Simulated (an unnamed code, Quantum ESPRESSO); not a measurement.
# Na(110), 4 layers, one monolayer of Li on longbridge sites: capacitance across a vacuum gap, part 2 of 5

Wanted: the capacitance of Na(110), 4 layers, one monolayer of Li on longbridge sites by the effective screening medium.

Quantum ESPRESSO 7.5; plane-wave DFT, PBE, GBRV ultrasoft pseudopotentials; geometry by the unnamed code with PAW datasets.

So far. Step 2 (Relaxation with the unnamed code): The relaxation lowers the energy by 12 meV an atom. Held were the atoms numbered 1 and 2; the forces quoted are those on the free ones.

### Step 3. SCF with pw.x: charge -0.038 e

ESM with bc3 puts vacuum below and a metal electrode at the cell's upper end, z = c/2, which holds the counter charge and sets the zero of potential. tot_charge counts missing electrons, so a negative value adds electrons. The energies and forces that the log prints for charged cells are not used here.

Level of this step: plane-wave DFT, PBE, GBRV ultrasoft pseudopotentials (Quantum ESPRESSO 7.5).

Contents of q0.in:

```
&control
  prefix = 'q0'
  outdir = './out'
  pseudo_dir = './pseudo'
  calculation = 'scf'
  tprnfor = .true.
/
&system
  ibrav = 0
  nat = 5
  ntyp = 2
  ecutwfc = 40
  ecutrho = 200
  occupations = 'smearing'
  smearing = 'mv'
  degauss = 0.02
  assume_isolated = 'esm'
  esm_bc = 'bc3'
  tot_charge = -0.038
/
&electrons
  conv_thr = 1e-08
  mixing_beta = 0.4
  electron_maxstep = 120
  mixing_mode = 'local-TF'
/
ATOMIC_SPECIES
  Na  22.9898  na_pbe_v1.5.uspp.F.UPF
  Li  6.9400  li_pbe_v1.4.uspp.F.UPF
CELL_PARAMETERS angstrom
  2.99106168440000 -2.11500000000000 0.00000000000000
  2.99106168440000 2.11500000000000 0.00000000000000
  0.00000000000000 0.00000000000000 26.97318505330000
ATOMIC_POSITIONS crystal
  Na  0.000000000000 0.000000000000 -0.137048927560
  Na  0.500000000000 0.500000000000 -0.026158734960
  Na  0.000000000000 0.000000000000 0.082632621035
  Na  0.500000000000 0.500000000000 0.191962811960
  Li  0.000000000000 0.000000000000 0.283779837987
K_POINTS automatic
  8 8 1 0 0 0
```

Launch:

```
$ OMP_NUM_THREADS=1 mpirun -n 4 pw.x -nk 4 -in q0.in > q0.out
```

What it wrote:

```text
Program PWSCF v.7.5 starts
[citation notice left out]

     Parallel version (MPI & OpenMP), running on       4 processor cores
     Number of MPI processes:                 4
     Threads/MPI process:                     1

     MPI processes distributed on     1 nodes
[...]
Current dimensions of program PWSCF are:
     Max number of different atomic species (ntypx) = 10
     Max number of k-points (npk) =  40000
     Max angular momentum in pseudopotentials (lmaxx) =  4
     Message from routine setup:
     using ibrav=0 with symmetry is DISCOURAGED, use correct ibrav instead

     K-points division:     npool     =       4
     Subspace diagonalization in iterative solution of the eigenvalue problem:
     a serial algorithm will be used

     G-vector sticks info
     --------------------
     sticks:   dense  smooth     PW     G-vecs:    dense   smooth      PW
     Sum         713     571    173               110025    78503   13453

     Using Slab Decomposition

     bravais-lattice index     =            0
     lattice parameter (alat)  =       6.9226  a.u.
     unit-cell volume          =    2303.0034 (a.u.)^3
     number of atoms/cell      =            5
     number of atomic types    =            2
     number of electrons       =        39.04
     number of Kohn-Sham states=           24
     kinetic-energy cutoff     =      40.0000  Ry
     charge density cutoff     =     200.0000  Ry
     scf convergence threshold =      1.0E-08
     mixing beta               =       0.4000
     number of iterations used =            8  local-TF  mixing
     Exchange-correlation=  SLA  PW   PBX  PBC
                           (   1   4   3   4   0   0   0)

     Effective Screening Medium Method
     =================================
     Boundary Conditions: Vacuum-Slab-Metal
     total charge in unit cell        =  -0.0380
     grid points for fit at edges     =        4

     celldm(1)=   6.922610  celldm(2)=   0.000000  celldm(3)=   0.000000
     celldm(4)=   0.000000  celldm(5)=   0.000000  celldm(6)=   0.000000

     crystal axes: (cart. coord. in units of alat)
               a(1) = (   0.816497  -0.577350   0.000000 )
               a(2) = (   0.816497   0.577350   0.000000 )
               a(3) = (   0.000000   0.000000   7.363109 )

     reciprocal axes: (cart. coord. in units 2 pi/alat)
               b(1) = (  0.612372 -0.866025  0.000000 )
               b(2) = (  0.612372  0.866025 -0.000000 )
               b(3) = ( -0.000000  0.000000  0.135812 )

     PseudoPot. # 1 for Na read from file:
     ./pseudo/na_pbe_v1.5.uspp.F.UPF
     Pseudo is Ultrasoft, Zval =  9.0
     Generated by new atomic code, or converted to UPF format
     Using radial grid of  819 points,  5 beta functions with:
                l(1) =   0
                l(2) =   0
                l(3) =   1
                l(4) =   1
                l(5) =   2
     Q(r) pseudized with  8 coefficients,  rinner =    1.250   1.250   1.250
                                                       1.250   1.250

     PseudoPot. # 2 for Li read from file:
     ./pseudo/li_pbe_v1.4.uspp.F.UPF
     Pseudo is Ultrasoft, Zval =  3.0
     Generated by new atomic code, or converted to UPF format
     Using radial grid of  751 points,  5 beta functions with:
                l(1) =   0
                l(2) =   0
                l(3) =   0
                l(4) =   1
                l(5) =   1
     Q(r) pseudized with 10 coefficients,  rinner =    1.150   1.150   1.150

     atomic species   valence    mass     pseudopotential
     Na                9.00    22.98980     Na( 1.00)
     Li                3.00     6.94000     Li( 1.00)

      4 Sym. Ops. (no inversion) found

   Cartesian axes

     site n.     atom                  positions (alat units)
         1        Na     tau(   1) = (   0.0000000   0.0000000  -1.0091062  )
         2        Na     tau(   2) = (   0.8164966   0.0000000  -0.1926096  )
         3        Na     tau(   3) = (   0.0000000   0.0000000   0.6084330  )
         4        Na     tau(   4) = (   0.8164966   0.0000000   1.4134431  )
         5        Li     tau(   5) = (   0.0000000   0.0000000   2.0895019  )

     number of k points=    21  Marzari-Vanderbilt smearing, width (Ry)=  0.0200
                       cart. coord. in units 2pi/alat
        k(    1) = (   0.0000000   0.0000000   0.0000000), wk =   0.0312500
        k(    2) = (   0.0765466   0.1082532   0.0000000), wk =   0.1250000
        k(    3) = (   0.1530931   0.2165064   0.0000000), wk =   0.1250000
        k(    4) = (   0.2296397   0.3247595   0.0000000), wk =   0.1250000
        k(    5) = (  -0.3061862  -0.4330127   0.0000000), wk =   0.0625000
        k(    6) = (   0.1530931   0.0000000   0.0000000), wk =   0.0625000
        k(    7) = (   0.2296397   0.1082532   0.0000000), wk =   0.1250000
        k(    8) = (   0.3061862   0.2165064   0.0000000), wk =   0.1250000
        k(    9) = (  -0.2296397  -0.5412659   0.0000000), wk =   0.1250000
        k(   10) = (  -0.1530931  -0.4330127   0.0000000), wk =   0.1250000
[...]
k(   21) = (  -0.6123724   0.0000000   0.0000000), wk =   0.0312500

     Dense  grid:   110025 G-vectors     FFT dimensions: (  32,  32, 240)

     Smooth grid:    78503 G-vectors     FFT dimensions: (  27,  27, 216)

     Initial potential from superposition of free atoms

     starting charge      38.5241, renormalised to      39.0380

     negative rho (up, down):  4.711E-04 0.000E+00
     Starting wfcs are   25 randomized atomic wfcs

     Self-consistent Calculation

     iteration #  1     ecut=    40.00 Ry     beta= 0.40
     Davidson diagonalization with overlap
     c_bands:  2 eigenvalues not converged
     c_bands:  3 eigenvalues not converged
     c_bands:  2 eigenvalues not converged
     c_bands:  1 eigenvalues not converged
     c_bands:  5 eigenvalues not converged
     c_bands:  4 eigenvalues not converged
     ethr =  1.00E-02,  avg # of iterations = 21.7

     negative rho (up, down):  1.833E-01 0.000E+00

     total energy              =    -365.93252920 Ry
     estimated scf accuracy    <     438.88057240 Ry

     iteration #  2     ecut=    40.00 Ry     beta= 0.40
[...]
c_bands:  2 eigenvalues not converged
[...]
total energy              =    -396.06763960 Ry
     estimated scf accuracy    <       2.20138374 Ry

     iteration #  7     ecut=    40.00 Ry     beta= 0.40
[...]
negative rho (up, down):  5.718E-02 0.000E+00

[...]
total energy              =    -395.40343701 Ry
     estimated scf accuracy    <       1.61677248 Ry

     iteration #  8     ecut=    40.00 Ry     beta= 0.40
[...]
negative rho (up, down):  4.849E-02 0.000E+00

[...]
total energy              =    -395.56588476 Ry
     estimated scf accuracy    <       0.41546649 Ry

     iteration #  9     ecut=    40.00 Ry     beta= 0.40
[...]
c_bands:  5 eigenvalues not converged
     c_bands:  5 eigenvalues not converged
[...]
negative rho (up, down):  4.792E-02 0.000E+00

[...]
total energy              =    -395.90846669 Ry
     estimated scf accuracy    <       2.28627610 Ry

     iteration # 10     ecut=    40.00 Ry     beta= 0.40
[...]
negative rho (up, down):  5.735E-02 0.000E+00

[...]
total energy              =    -395.98331731 Ry
     estimated scf accuracy    <       1.91527804 Ry

     iteration # 11     ecut=    40.00 Ry     beta= 0.40
[...]
negative rho (up, down):  6.280E-02 0.000E+00

[...]
total energy              =    -396.03575846 Ry
     estimated scf accuracy    <       4.00999484 Ry

     iteration # 12     ecut=    40.00 Ry     beta= 0.40
[...]
negative rho (up, down):  9.850E-03 0.000E+00

[...]
total energy              =    -395.62247892 Ry
     estimated scf accuracy    <       4.33803084 Ry

     iteration # 13     ecut=    40.00 Ry     beta= 0.40
[...]
negative rho (up, down):  1.112E-02 0.000E+00

[...]
total energy              =    -395.74363053 Ry
     estimated scf accuracy    <       0.89282335 Ry

     iteration # 14     ecut=    40.00 Ry     beta= 0.40
[...]
negative rho (up, down):  1.528E-03 0.000E+00

[...]
total energy              =    -395.85187149 Ry
     estimated scf accuracy    <       1.12708821 Ry

[...]
iteration # 35     ecut=    40.00 Ry     beta= 0.40
[...]
negative rho (up, down):  2.264E-05 0.000E+00

[...]
total energy              =    -395.81774368 Ry
     estimated scf accuracy    <       0.00000612 Ry

     iteration # 36     ecut=    40.00 Ry     beta= 0.40
[...]
negative rho (up, down):  6.106E-05 0.000E+00

[...]
total energy              =    -395.81791994 Ry
     estimated scf accuracy    <       0.00000325 Ry

     iteration # 37     ecut=    40.00 Ry     beta= 0.40
[...]
c_bands:  1 eigenvalues not converged
[...]
negative rho (up, down):  1.111E-05 0.000E+00

[...]
total energy              =    -395.81745362 Ry
     estimated scf accuracy    <       0.00000206 Ry

     iteration # 38     ecut=    40.00 Ry     beta= 0.40
[...]
negative rho (up, down):  1.181E-05 0.000E+00

[...]
total energy              =    -395.81737247 Ry
     estimated scf accuracy    <       0.00000043 Ry

     iteration # 39     ecut=    40.00 Ry     beta= 0.40
[...]
c_bands:  1 eigenvalues not converged
[...]
negative rho (up, down):  6.371E-06 0.000E+00

[...]
total energy              =    -395.81743023 Ry
     estimated scf accuracy    <       0.00000007 Ry

     iteration # 40     ecut=    40.00 Ry     beta= 0.40
[...]
negative rho (up, down):  3.427E-07 0.000E+00

[...]
total energy              =    -395.81748650 Ry
     estimated scf accuracy    <       0.00000002 Ry

     iteration # 41     ecut=    40.00 Ry     beta= 0.40
[...]
c_bands:  1 eigenvalues not converged
[...]
negative rho (up, down):  3.329E-07 0.000E+00

[...]
total energy              =    -395.81746133 Ry
     estimated scf accuracy    <       0.00000002 Ry

     iteration # 42     ecut=    40.00 Ry     beta= 0.40
[...]
negative rho (up, down):  2.069E-07 0.000E+00

[...]
End of self-consistent calculation

          k = 0.0000 0.0000 0.0000 (  9725 PWs)   bands (ev):

   -54.3092 -54.1239 -54.0676 -53.9418 -48.8252 -26.2409 -26.2134 -26.2119
   -26.0468 -26.0373 -26.0308 -25.9908 -25.9807 -25.9737 -25.8619 -25.8617
   -25.8478  -4.2084  -3.7984  -3.0845  -2.1572  -1.2111  -0.3352   0.6891

          k = 0.0765 0.1083 0.0000 (  9800 PWs)   bands (ev):

   -54.3091 -54.1237 -54.0675 -53.9417 -48.8251 -26.2405 -26.2163 -26.2127
   -26.0463 -26.0394 -26.0324 -25.9905 -25.9827 -25.9753 -25.8637 -25.8613
   -25.8496  -4.0082  -3.6043  -2.8952  -1.9706  -1.0191  -0.1496   0.8784

          k = 0.1531 0.2165 0.0000 (  9811 PWs)   bands (ev):

   -54.3088 -54.1234 -54.0672 -53.9414 -48.8249 -26.2395 -26.2247 -26.2130
   -26.0470 -26.0450 -26.0339 -25.9902 -25.9892 -25.9769 -25.8697 -25.8605
   -25.8525  -3.4131  -3.0274  -2.3311  -1.4148  -0.4511   0.4064   1.4135

          k = 0.2296 0.3248 0.0000 (  9813 PWs)   bands (ev):

   -54.3085 -54.1231 -54.0669 -53.9411 -48.8247 -26.2386 -26.2331 -26.2132
   -26.0551 -26.0441 -26.0345 -25.9976 -25.9889 -25.9775 -25.8770 -25.8596
   -25.8539  -2.4410  -2.0842  -1.4082  -0.5307   0.2669   0.8356   0.9769

          k =-0.3062-0.4330 0.0000 (  9834 PWs)   bands (ev):

   -54.3083 -54.1230 -54.0667 -53.9409 -48.8246 -26.2382 -26.2366 -26.2133
   -26.0585 -26.0437 -26.0347 -26.0009 -25.9886 -25.9777 -25.8802 -25.8592
   -25.8543  -1.1987  -1.0873  -0.8571  -0.7461  -0.3330   0.2321   0.9319

          k = 0.1531 0.0000 0.0000 (  9799 PWs)   bands (ev):

   -54.3090 -54.1236 -54.0674 -53.9416 -48.8250 -26.2402 -26.2161 -26.2152
   -26.0460 -26.0391 -26.0350 -25.9902 -25.9825 -25.9779 -25.8637 -25.8611
   -25.8520  -3.9417  -3.5398  -2.8322  -1.9081  -0.9538  -0.0871   0.9438

[...]
the Fermi energy is    -1.0723 ev

!    total energy              =    -395.81746838 Ry
     estimated scf accuracy    <          4.7E-09 Ry
     smearing contrib. (-TS)   =      -0.00010161 Ry
     internal energy E=F+TS    =    -395.81736677 Ry

     The total energy is F=E-TS. E is the sum of the following terms:
     one-electron contribution =  -16485.50930798 Ry
     hartree contribution      =    8239.17384514 Ry
     xc contribution           =     -60.54054754 Ry
     ewald contribution        =    7911.05864361 Ry

     convergence has been achieved in  42 iterations

     Forces acting on atoms (cartesian axes, Ry/au):

     atom    1 type  1   force =     0.00000000    0.00000000    0.00078213
     atom    2 type  1   force =     0.00000000    0.00000000   -0.00111969
     atom    3 type  1   force =     0.00000000    0.00000000   -0.00004235
     atom    4 type  1   force =     0.00000000    0.00000000   -0.00041139
     atom    5 type  2   force =     0.00000000    0.00000000    0.00071440

     Total force =     0.001596     Total SCF correction =     0.000236
     SCF correction compared to forces is large: reduce conv_thr to get better values

[...]
=------------------------------------------------------------------------------=
   JOB DONE.
=------------------------------------------------------------------------------=
[...]
```

This step gave:

- Fermi energy: -1.072 eV
- vacuum line at the lower end of the cell, over the Fermi level: 2.841 eV
- slope of the potential above: -0.5402 eV/Å
- vacuum line at the upper end of the cell, over the Fermi level: 1.072 eV

The potential energy, planar mean oscillates, so the rows of the table below give means over windows of 2.98 Å about each position, cut where the curve ends. Its maxima inside the range that stand out by 2 % of the span (Å: eV): -3.7: 23.5, -2.2: 1.82, -0.7: 23.6, 0.8: 1.77, 2.2: 23.7, 3.7: 1.79, 5.2: 23.8, 6.5: 1.56, 9.9: 2.66. Its minima: -4.5: 0.190, -2.9: 0.548, -1.5: 0.502, 0.1: 0.563, 1.5: 0.538, 3.0: 0.553, 4.4: 0.550, 6.0: 0.596, 7.6: -1.15.

Electrostatic potential energy of an electron; zero at the Fermi level. The potential energy, planar mean by z; means over each step:

| z (Å) | potential energy, planar mean (eV) |
| --- | --- |
| -12.00 | 2.84 |
| -9.02 | 2.83 |
| -6.04 | 2.31 |
| -3.06 | 7.15 |
| -0.08 | 7.18 |
| 2.90 | 7.21 |
| 5.88 | 7.03 |
| 8.86 | 1.27 |
| 11.84 | 1.93 |

The run needed 42 iterations to bring the estimated error under 1e-08 Ry.

Inside the slab this potential holds the local part of the pseudopotentials, which can be repulsive at the nuclei; only its value in the vacuum has a meaning of its own.

Gauss's law asks for a slope of 180.95 q/A = -0.543 eV/Å in the gap; the run gives -0.540.

### Step 4. SCF with pw.x: charge -0.019 e

The charge is stepped; where the run before has converged, its density is the start.

q1.in, as its differences from the input of step 3:

```diff
@@ -1,3 +1,3 @@
 &control
-  prefix = 'q0'
+  prefix = 'q1'
   outdir = './out'
@@ -18,3 +18,3 @@
   esm_bc = 'bc3'
-  tot_charge = -0.038
+  tot_charge = -0.019
 /
@@ -25,2 +25,3 @@
   mixing_mode = 'local-TF'
+  startingpot = 'file'
 /
```

Launch:

```
$ cp -r out/q0.save out/q1.save
$ OMP_NUM_THREADS=1 mpirun -n 4 pw.x -nk 4 -in q1.in > q1.out
```

What it wrote:

```text
[banner, memory and clock lines left out]
Program PWSCF v.7.5 starts
[...]
Message from routine setup:
[...]
number of electrons       =        39.02
     number of Kohn-Sham states=           24
     kinetic-energy cutoff     =      40.0000  Ry
     charge density cutoff     =     200.0000  Ry
[...]
number of k points=    21  Marzari-Vanderbilt smearing, width (Ry)=  0.0200
[...]
Dense  grid:   110025 G-vectors     FFT dimensions: (  32,  32, 240)
[...]
The initial density is read from file :
[...]
negative rho (up, down):  2.068E-07 0.000E+00
     Starting wfcs are   25 randomized atomic wfcs
[...]
negative rho (up, down):  3.644E-04 0.000E+00
[...]
estimated scf accuracy    <       1.34530127 Ry
[...]
negative rho (up, down):  6.170E-04 0.000E+00
[...]
estimated scf accuracy    <       0.38413281 Ry
[...]
negative rho (up, down):  3.642E-08 0.000E+00
[...]
estimated scf accuracy    <       0.03307918 Ry
[...]
estimated scf accuracy    <       0.00641252 Ry
[...]
estimated scf accuracy    <       0.00217138 Ry
[...]
estimated scf accuracy    <       0.00200601 Ry
[...]
estimated scf accuracy    <       0.00159875 Ry
[...]
estimated scf accuracy    <       0.00157818 Ry
[...]
estimated scf accuracy    <       0.00044799 Ry
[...]
estimated scf accuracy    <       0.00123339 Ry
[...]
estimated scf accuracy    <       0.00004586 Ry
[...]
estimated scf accuracy    <       0.00004320 Ry
[...]
negative rho (up, down):  7.810E-05 0.000E+00
[...]
estimated scf accuracy    <       0.00002135 Ry
[...]
negative rho (up, down):  7.745E-06 0.000E+00
[...]
estimated scf accuracy    <       0.00003473 Ry
[...]
negative rho (up, down):  6.466E-08 0.000E+00
[...]
estimated scf accuracy    <       0.00000620 Ry
[...]
negative rho (up, down):  2.076E-07 0.000E+00
[...]
estimated scf accuracy    <       0.00000030 Ry
[...]
negative rho (up, down):  1.107E-07 0.000E+00
[...]
estimated scf accuracy    <       0.00000028 Ry
[...]
negative rho (up, down):  4.119E-07 0.000E+00
[...]
estimated scf accuracy    <       0.00000015 Ry
[...]
negative rho (up, down):  1.114E-06 0.000E+00
[...]
estimated scf accuracy    <       0.00000002 Ry
[...]
negative rho (up, down):  7.428E-07 0.000E+00
[...]
estimated scf accuracy    <       0.00000006 Ry
[...]
negative rho (up, down):  9.162E-07 0.000E+00
[...]
the Fermi energy is    -1.9690 ev
!    total energy              =    -395.81377723 Ry
     estimated scf accuracy    <          7.4E-09 Ry
     smearing contrib. (-TS)   =      -0.00003760 Ry
     internal energy E=F+TS    =    -395.81373963 Ry
[...]
one-electron contribution =  -16482.92925001 Ry
     hartree contribution      =    8236.59370814 Ry
     xc contribution           =     -60.53684137 Ry
     ewald contribution        =    7911.05864361 Ry
     convergence has been achieved in  21 iterations
[...]
Total force =     0.001445     Total SCF correction =     0.000319
[...]
```

This step gave:

* Fermi energy: -1.969 eV
* vacuum line at the lower end of the cell, over the Fermi level: 2.821 eV
* slope of the potential above: -0.2703 eV/Å
* vacuum line at the upper end of the cell, over the Fermi level: 1.969 eV

The electrode's potential over the Fermi level goes from 1.072 to 1.969 eV, the far face's from 2.841 to 2.821 eV.

[end of part 2 of 5]

[Logs are printed without paths, hosts, clocks, repeated set-up lines and the standing remarks that a program may print on its own settings, such as how far it seeks lower states.]

[Hosts, paths, dates, database ids (printed as entryN), source tags and the programs' standing remarks are cut or masked in the printed files.]

[Maps of the electrostatic potential energy from the unnamed code leave out the sawtooth potential of an applied field or a dipole correction, so their vacuum need not be flat; planar profiles and work functions include it.]
